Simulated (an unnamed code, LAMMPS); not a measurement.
# Liquid hydrogen fluoride at 273 K (98 atoms): cost and accuracy of settings, part 2 of 3

One fixed geometry of liquid hydrogen fluoride at 273 K (98 atoms) is solved on a ladder of settings. A setting counts as converged where the r.m.s. difference of forces stays under 1 % of the r.m.s. force.

unnamed code; Kohn-Sham DFT, PBE, PAW (set soft_2), plane waves.

The cell: 49 F and 49 H. The starting topology of bonds comes from the classical model. Sampling is at Γ alone, for a cell whose shortest periodic width is 12 Å.

So far. Step 4 (Functional PBEsol): Forces differ from the reference by 123 meV/Å r.m.s., 18 % of their size; the pressure by -0.46 GPa and the gap by +0.12 eV.

**5. Cutoff 350 eV**

A lower cutoff means fewer plane waves; the question is what that does to the forces. It goes from 420 to 350 eV.

This step: Kohn-Sham DFT, PBE, PAW (set soft_2), plane waves (unnamed code).

Contents of input.yaml:

```yaml
crystal:
  lattice:
    - [11.75571, 0.0, 0.0]
    - [0.0, 11.75571, 0.0]
    - [0.0, 0.0, 11.75571]
  atoms:
    [... the 98 atom lines of step 3 ...]
kpoints:
  mp_grid: { grid: [1, 1, 1] }
hamiltonian:
  xc: pbe
scf:
  occupations: { method: fixed }
output:
  forces: true
  stress: true
  populations: true
  dos:
    method: { smearing: { sigma: 0.08 } }
    de: 0.1
    projected: { site_lists: { F: [F], H: [H] } }
  eigenvalues: true
basis:
  ecutwfc: "350 eV"
```

Command:

```
$ dft run input.yaml --threads 4 --pin off --max-ram 8192MiB --backend cpu --events-out ev --progress --plain --runs-dir out
```

Numbers of over 12 decimals in the logs are rounded to 6 here.

The log of the run:

```text
Warning: basis.ecutwfc = 350 eV is below the records' recommended 420 eV, and the density's cutoff is lower with it unless basis.ecutrho_ratio is high enough to keep the records' density cutoff: compare with a run at a higher cutoff
[...]
Crystal: 98 atoms, lattice volume = 1624.601 Å³
Basis set: ecut = 350 eV, 24111 PW (Γ), exchange–correlation on 144×144×144 points (8 copies of the dense FFT grid, shifted against one another)
Bands: 294, of which v1, the nominal top of the filled ones, is band 196 counted from 1 (195 counted from 0)
Symmetry: 1 space group operations
[...]
k-points: 1
[...]
SCF iter   1: F=—  HF=-40391.023796 eV  |F-HF|=—  |Δ(HF+E_count)|=         —  Δρ=6.41e-3  dr2=2.54e-1  ethr=1.77e-3  ⟨swp⟩=4.0  Hψ=945  notcnv=0  defer=95
[...]
SCF iter   7: F=—  HF=-40390.927795 eV  |F-HF|=—  |Δ(HF+E_count)|=   5.35e-8  Δρ=7.08e-6  dr2=2.28e-7  ethr=7.08e-10  ⟨swp⟩=3.0  Hψ=399  notcnv=0  defer=91
SCF iter   8: F=-40390.927795 eV  HF=-40390.927795 eV  |F-HF|=1.93e-8  |Δ(HF+E_count)|=   7.19e-8  Δρ=1.97e-6  dr2=2.97e-8  ethr=2.55e-11  ⟨swp⟩=18.0  Hψ=2403  notcnv=0
SCF 1 converged in 8 iterations: F = -40390.927795 eV  dr2 = 2.97e-8
[...]
SCF converged after 8 iterations
Free energy (F): -40390.927795 eV
[...]
Internal energy: -40390.927795 eV  (E = F + TS)
E sigma→0 (E₀):  -40390.927795 eV
Fermi energy:    -5.902381 eV
[...]
Σ components = -40390.927795   (vs F -40390.927795, Δ=0.00e0)
--- Forces (eV/Å), atoms counted from 1 ---
  atom   1  F      0.92087488    -0.24922600    -0.73409799
  atom   2  H     -0.37652437     0.37940058     0.71412160
  atom   3  F      1.12724049    -0.50093006     0.57864113
  atom   4  H     -0.70941678     0.40815014    -0.56072649
[...]
atom  98  H     -0.01343053     0.09474839    -0.04526131
  max |Σ_I F_I| component: 5.07e-5 eV/Å
--- Stress (GPa, compression-positive) ---
        2.762787       0.363294      -0.613440
        0.363295       3.350930       0.102488
       -0.613440       0.102488       3.661227
  P = ⅓ Tr σ = 3.2583 GPa (32.583 kbar)
--- Band table (eV) ---
[...]
--- Löwdin populations: 98 sites ---
  site symbol       q [e]
     0      F      7.4322
     1      H      0.5014
     2      F      7.4199
[...]
97      H      0.5175
  spilling = 0.006506 (of n_electrons = 392.000000)
```

Elapsed: 5.4 s, on 4 threads of Intel Xeon 6975P-C (Granite Rapids), shared host; peak memory 1.3 GiB.

The program notes that the cutoff lies under the one recommended for these potentials.

Forces differ from the reference by 9.4 meV/Å r.m.s., 1.4 % of their size, over a tolerance of 1 %; the energy by +62 meV/atom and the pressure by -0.033 GPa.

**6. Accuracy high**

The program's preset is set to high. The cutoff stays at 420 eV, so this doesn't test the plane-wave basis.

input.yaml, the sections that differ from step 5:

```yaml
output:
  forces: true
  stress: true
  populations: intrinsic
  dos:
    method: { smearing: { sigma: 0.1 } }
    de: 0.1
    projected: { site_lists: { F: [F], H: [H] } }
  eigenvalues: true
accuracy: high
# crystal, kpoints, hamiltonian, scf: as in step 5
# basis: removed
```

The log of the run:

```text
[...]
Crystal: 98 atoms, lattice volume = 1624.601 Å³
Basis set: ecut = 420 eV, 31559 PW (Γ), exchange–correlation on 180×180×180 points (8 copies of the dense FFT grid, shifted against one another)
Bands: 294, of which v1, the nominal top of the filled ones, is band 196 counted from 1 (195 counted from 0)
Symmetry: 1 space group operations
[...]
k-points: 1
[...]
SCF iter   1: F=—  HF=-40397.064500 eV  |F-HF|=—  |Δ(HF+E_count)|=         —  Δρ=4.01e-3  dr2=2.24e-1  ethr=1.77e-3  ⟨swp⟩=5.0  Hψ=947  notcnv=0  defer=95
[...]
SCF iter  10: F=—  HF=-40396.985398 eV  |F-HF|=—  |Δ(HF+E_count)|=   1.01e-7  Δρ=4.21e-7  dr2=2.59e-9  ethr=6.50e-12  ⟨swp⟩=2.0  Hψ=398  notcnv=0
SCF iter  11: F=-40396.985398 eV  HF=-40396.985398 eV  |F-HF|=3.42e-10  |Δ(HF+E_count)|=   1.02e-8  Δρ=2.62e-7  dr2=6.86e-10  ethr=1.00e-12  ⟨swp⟩=7.0  Hψ=1090  notcnv=0
SCF 1 converged in 11 iterations: F = -40396.985398 eV  dr2 = 6.86e-10
[...]
SCF converged after 11 iterations
Free energy (F): -40396.985398 eV
[...]
Internal energy: -40396.985398 eV  (E = F + TS)
E sigma→0 (E₀):  -40396.985398 eV
Fermi energy:    -5.894878 eV
[...]
Σ components = -40396.985398   (vs F -40396.985398, Δ=0.00e0)
--- Forces (eV/Å), atoms counted from 1 ---
  atom   1  F      0.92722078    -0.25517564    -0.73600410
  atom   2  H     -0.37810735     0.37773828     0.70774279
  atom   3  F      1.12950717    -0.50589920     0.59488778
  atom   4  H     -0.70753718     0.41204901    -0.56564882
[...]
atom  98  H     -0.01604550     0.09173510    -0.05124144
  max |Σ_I F_I| component: 4.16e-6 eV/Å
--- Stress (GPa, compression-positive) ---
        2.796765       0.357883      -0.613206
        0.357883       3.377347       0.104967
       -0.613206       0.104967       3.699092
  P = ⅓ Tr σ = 3.2911 GPa (32.911 kbar)
--- Band table (eV) ---
[...]
--- intrinsic populations: 98 sites ---
  site symbol       q [e]
     0      F      7.4737
     1      H      0.5124
     2      F      7.4634
[...]
97      H      0.5285
  spilling = 0.000000 (of n_electrons = 392.000000)
```

Elapsed: 8.6 s, on 4 threads; peak memory 1.8 GiB; 31 s of CPU time.

Forces differ from the reference by 0.009 meV/Å r.m.s., 0.0013 % of their size, well within a tolerance of 1 %.

**7. Functional LDA**

LDA has no gradient correction and tends to overbind.

This step: Kohn-Sham DFT, LDA, PAW (set soft_2), plane waves (unnamed code).

input.yaml, the sections that differ from step 6:

```yaml
hamiltonian:
  xc: lda
output:
  forces: true
  stress: true
  populations: true
  dos:
    method: { smearing: { sigma: 0.08 } }
    de: 0.1
    projected: { site_lists: { F: [F], H: [H] } }
  eigenvalues: true
# crystal, kpoints, scf: as in step 6
# accuracy: removed
```

The log of the run:

```text
[...]
Crystal: 98 atoms, lattice volume = 1624.601 Å³
Basis set: ecut = 420 eV, 31559 PW (Γ)
Bands: 294, of which v1, the nominal top of the filled ones, is band 196 counted from 1 (195 counted from 0)
Symmetry: 1 space group operations
[...]
k-points: 1
[...]
SCF iter   1: F=—  HF=-39668.971223 eV  |F-HF|=—  |Δ(HF+E_count)|=         —  Δρ=6.92e-3  dr2=5.07e-1  ethr=1.77e-3  ⟨swp⟩=5.0  Hψ=947  notcnv=0  defer=95
[...]
SCF iter   8: F=—  HF=-39668.876302 eV  |F-HF|=—  |Δ(HF+E_count)|=   1.11e-5  Δρ=6.56e-6  dr2=4.53e-7  ethr=3.41e-10  ⟨swp⟩=3.0  Hψ=427  notcnv=0  defer=95
SCF iter   9: F=-39668.876304 eV  HF=-39668.876303 eV  |F-HF|=3.48e-7  |Δ(HF+E_count)|=   1.10e-6  Δρ=1.41e-6  dr2=3.48e-8  ethr=2.55e-11  ⟨swp⟩=18.0  Hψ=2543  notcnv=0
SCF 1 converged in 9 iterations: F = -39668.876304 eV  dr2 = 3.48e-8
[...]
SCF converged after 9 iterations
Free energy (F): -39668.876304 eV
[...]
Internal energy: -39668.876304 eV  (E = F + TS)
E sigma→0 (E₀):  -39668.876304 eV
Fermi energy:    -6.160025 eV
[...]
Σ components = -39668.876304   (vs F -39668.876304, Δ=0.00e0)
--- Forces (eV/Å), atoms counted from 1 ---
  atom   1  F      0.96055500    -0.01055216    -1.09455864
  atom   2  H     -0.55260102     0.30643090     1.08300814
  atom   3  F      0.99040192    -0.70205117     0.96582654
  atom   4  H     -0.83662020     0.61958502    -0.95120306
[...]
atom  98  H     -0.14677443    -0.01713221    -0.36287006
  max |Σ_I F_I| component: 5.33e-4 eV/Å
--- Stress (GPa, compression-positive) ---
        1.739248       0.289583      -0.556211
        0.289583       2.129114       0.208777
       -0.556211       0.208777       2.216191
  P = ⅓ Tr σ = 2.0282 GPa (20.282 kbar)
--- Band table (eV) ---
[...]
--- Löwdin populations: 98 sites ---
  site symbol       q [e]
     0      F      7.4246
     1      H      0.5074
     2      F      7.4125
[...]
97      H      0.5243
  spilling = 0.006676 (of n_electrons = 392.000000)
```

Elapsed: 7.1 s, on 4 threads; peak memory 1.5 GiB; 26 s of CPU time.

Forces differ from the reference by 253 meV/Å r.m.s., 37 % of their size; the pressure by -1.3 GPa and the gap by -0.034 eV.

**8. Another setting: scf.convergence.dr2_threshold = 1e-11**

Changed here: scf.convergence.dr2_threshold = 1e-11.

This step: Kohn-Sham DFT, PBE, PAW (set soft_2), plane waves (unnamed code).

input.yaml, the sections that differ from step 7:

```yaml
hamiltonian:
  xc: pbe
scf:
  occupations: { method: fixed }
  convergence: { dr2_threshold: 1.0e-11 }
output:
  forces: true
  stress: true
  populations: true
  dos:
    method: { smearing: { sigma: 0.15 } }
    de: 0.1
    projected: { site_lists: { F: [F], H: [H] } }
  eigenvalues: true
# crystal, kpoints: as in step 7
```

The log of the run:

```text
[...]
Crystal: 98 atoms, lattice volume = 1624.601 Å³
Basis set: ecut = 420 eV, 31559 PW (Γ), exchange–correlation on 160×160×160 points (8 copies of the dense FFT grid, shifted against one another)
Bands: 294, of which v1, the nominal top of the filled ones, is band 196 counted from 1 (195 counted from 0)
Symmetry: 1 space group operations
[...]
k-points: 1
[...]
SCF iter   1: F=—  HF=-40397.064548 eV  |F-HF|=—  |Δ(HF+E_count)|=         —  Δρ=4.01e-3  dr2=2.24e-1  ethr=1.77e-3  ⟨swp⟩=5.0  Hψ=947  notcnv=0  defer=95
[...]
SCF iter  12: F=—  HF=-40396.985398 eV  |F-HF|=—  |Δ(HF+E_count)|=  5.17e-10  Δρ=4.59e-8  dr2=3.11e-11  ethr=1.00e-12  ⟨swp⟩=3.0  Hψ=399  notcnv=0  defer=96
SCF iter  13: F=-40396.985398 eV  HF=-40396.985398 eV  |F-HF|=1.46e-11  |Δ(HF+E_count)|=  1.24e-10  Δρ=1.87e-8  dr2=3.79e-12  ethr=1.00e-12  ⟨swp⟩=21.0  Hψ=2599  notcnv=0
SCF 1 converged in 13 iterations: F = -40396.985398 eV  dr2 = 3.79e-12
[...]
SCF converged after 13 iterations
Free energy (F): -40396.985398 eV
[...]
Internal energy: -40396.985398 eV  (E = F + TS)
E sigma→0 (E₀):  -40396.985398 eV
Fermi energy:    -5.894879 eV
[...]
Σ components = -40396.985398   (vs F -40396.985398, Δ=0.00e0)
--- Forces (eV/Å), atoms counted from 1 ---
  atom   1  F      0.92721708    -0.25517603    -0.73600029
  atom   2  H     -0.37810529     0.37773928     0.70774044
  atom   3  F      1.12950319    -0.50589646     0.59488597
  atom   4  H     -0.70753585     0.41204717    -0.56564582
[...]
atom  98  H     -0.01604598     0.09173452    -0.05124190
  max |Σ_I F_I| component: 7.88e-6 eV/Å
--- Stress (GPa, compression-positive) ---
        2.796763       0.357884      -0.613207
        0.357884       3.377343       0.104966
       -0.613207       0.104966       3.699086
  P = ⅓ Tr σ = 3.2911 GPa (32.911 kbar)
--- Band table (eV) ---
[...]
--- Löwdin populations: 98 sites ---
  site symbol       q [e]
     0      F      7.4275
     1      H      0.5042
     2      F      7.4153
[...]
97      H      0.5201
  spilling = 0.006770 (of n_electrons = 392.000000)
```

Elapsed: 8.5 s, on 4 threads; peak memory 1.7 GiB.

Forces differ from the reference by 0.009 meV/Å r.m.s., 0.0013 % of their size, well within a tolerance of 1 %.

**9. The ladder side by side**

Differences are against the plane-wave reference (Kohn-Sham DFT, PBE, PAW (set soft_2), plane waves), whose r.m.s. force component is 0.690 eV/Å. Energies are set beside the reference only for runs with its functional, potentials and electron count. The program adds a Pulay correction for the finite basis to its stress, so pressure follows the cutoff otherwise than in a code without one. Times are for 4 threads of Intel Xeon 6975P-C (Granite Rapids), shared host. The reference's time includes ELF and grids, which some other runs skip.

```
                                  run  Δ force, r.m.s. (meV/Å)  share of r.m.s. force (%)  Δ energy (meV/atom)  Δ pressure (GPa)  Δ gap (eV)  cycles   time  host memory (GiB)
                            reference                        -                          -                    -                 -           -       9  7.7 s                1.6
                    functional PBEsol                      123                       17.9                    -            -0.460       0.123       9  7.1 s                1.7
                        cutoff 350 eV                     9.39                       1.36                 61.8           -0.0327     -0.0012       8  5.4 s                1.3
                        accuracy high                    0.009                     0.0013                    0                 0      1.0e-4      11  8.6 s                1.8
                       functional LDA                      253                       36.7                    -             -1.26     -0.0343       9  7.1 s                1.5
scf.convergence.dr2_threshold = 1e-11                    0.009                     0.0013                    0                 0      1.0e-4      13  8.5 s                1.7
```

**10. The reference in detail**

With the settings judged, the reference run is read for its physics.

Length of the force by element:

```
element  coordination  atoms  mean length of the force (eV/Å)  spread  least  most
      F           all     49                             1.22   0.541  0.426  2.82
      H           all     49                            0.870   0.573  0.106  2.93
```

Intrinsic-atomic-orbital charges by element:

```
element  coordination  atoms  mean charge (e)  spread   least    most
      F           all     49           -0.484  0.0221  -0.537  -0.441
      H           all     49            0.484   0.007   0.471   0.505
```

States in the cell by windows of 1 eV, zero at the Fermi level; the larger projections on atomic orbitals stand beside the total:

```
from (eV)  to (eV)  total    F p  H s
      -14       -9    0.0    0.0  0.0
       -9       -8    8.9    6.6  1.9
       -8       -7   15.8   11.7  3.1
       -7       -6   18.2   13.8  3.0
       -6       -5   11.0    8.8  1.3
       -5       -4   15.4   12.9  1.3
       -4       -3   15.2   13.4  0.8
       -3       -2   33.3   32.2  0.4
       -2       -1  108.6  107.9  0.2
       -1        0   66.1   65.8  0.1
        0        1    1.4    1.4  0.0
        1        5    0.0    0.0  0.0
```

With fixed occupations the program's Fermi level is the highest filled level; weight inside the gap is the broadening of levels at its edges.

Between -24 and -14 eV lie 98 more states.

The levels nearest the highest filled one (over half full), pooled over k-points and spins:

```
level less the highest filled one (eV)  occupation
                                -0.379           2
                                -0.320           2
                                -0.169           2
                               -0.0761           2
                               -0.0367           2
                                     0           2
                                  7.10           0
                                  8.33           0
                                  8.38           0
                                  8.42           0
                                  8.45           0
                                  8.51           0
```

[end of part 2 of 3]

[Logs are printed without paths, hosts, clocks, repeated set-up lines and the standing remarks that a program may print on its own settings, such as how far it seeks lower states.]

[Hosts, paths, dates, database ids (printed as entryN), source tags and the programs' standing remarks are cut or masked in the printed files.]
